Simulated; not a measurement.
# What went wrong? random alloy of the zinc-blende GaP-InP line, x = 0.125 (64 atoms)

Program: an electronic-structure code. The cell: 28 Ga, 32 P and 4 In.

Contents of input.yaml:

```yaml
crystal:
  lattice:
    - [11.1325, 0.0, 0.0]
    - [0.0, 11.1325, 0.0]
    - [0.0, 0.0, 11.1325]
  atoms:
    - { symbol: GAx, position: [0.00292, 0.9989, 0.99905] }
    - { symbol: P, position: [0.12307, 0.12655, 0.12087] }
    - { symbol: Ga, position: [0.00313, 0.24863, 0.25057] }
    - { symbol: P, position: [0.12455, 0.37763, 0.3713] }
    - { symbol: Ga, position: [0.24942, 0.99931, 0.25204] }
    - { symbol: P, position: [0.37302, 0.12469, 0.37342] }
    - { symbol: Ga, position: [0.25008, 0.25105, 0.99802] }
    - { symbol: P, position: [0.37706, 0.37662, 0.1259] }
    - { symbol: Ga, position: [0.00162, 0.99877, 0.49978] }
    - { symbol: P, position: [0.12332, 0.12452, 0.62595] }
    - { symbol: Ga, position: [0.99876, 0.24929, 0.74877] }
    - { symbol: P, position: [0.12348, 0.37379, 0.87498] }
    - { symbol: Ga, position: [0.24799, 0.00042, 0.75298] }
    - { symbol: P, position: [0.37633, 0.12466, 0.87341] }
    - { symbol: Ga, position: [0.24866, 0.25304, 0.50009] }
    - { symbol: P, position: [0.37386, 0.37534, 0.62877] }
    - { symbol: Ga, position: [0.00022, 0.50111, 0.00054] }
    - { symbol: P, position: [0.12437, 0.62295, 0.12437] }
    [... 40 atom lines left out ...]
    - { symbol: Ga, position: [0.50008, 0.74959, 0.75239] }
    - { symbol: P, position: [0.62448, 0.87622, 0.87443] }
    - { symbol: Ga, position: [0.74771, 0.50056, 0.7509] }
    - { symbol: P, position: [0.87732, 0.6248, 0.87389] }
    - { symbol: Ga, position: [0.75101, 0.75043, 0.5005] }
    - { symbol: P, position: [0.87487, 0.87708, 0.62566] }
kpoints:
  mp_grid: { grid: [1, 1, 1] }
hamiltonian:
  xc: pbe
scf:
  occupations: { method: fixed }
  max_iter: 50
output:
  forces: true
```

Run with:

```console
$ dft run input.yaml --threads 4 --pin off --max-ram 15872MiB --backend cpu --events-out ev --progress --plain --runs-dir out
```

Output:

```text
Error: YAML parse error: error: line 7 column 17: `GAx` is not an element symbol (H … Og, case-exact)
 --> <input>:7:17
  |
5 |     - [0.0, 0.0, 11.1325]
6 |   atoms:
7 |     - { symbol: GAx, position: [0.00292, 0.9989, 0.99905] }
  |                 ^ `GAx` is not an element symbol (H … Og, case-exact)
8 |     - { symbol: P, position: [0.12307, 0.12655, 0.12087] }
9 |     - { symbol: Ga, position: [0.00313, 0.24863, 0.25057] }
  |
```

Elapsed: 0.02 s, on 4 threads of Intel Xeon Platinum 8488C (Sapphire Rapids), shared host; peak memory 0.024 GiB.

Q: Name the fault and the fix.

An unknown element: crystal.atoms[0].symbol = "GAx".

The fix is to type the element's symbol rightly.

The program refused it before any cycle.

[Logs are printed without paths, hosts, clocks, repeated set-up lines and the standing remarks that a program may print on its own settings, such as how far it seeks lower states.]

[Hosts, paths, dates, database ids (printed as entryN), source tags and the programs' standing remarks are cut or masked in the printed files.]
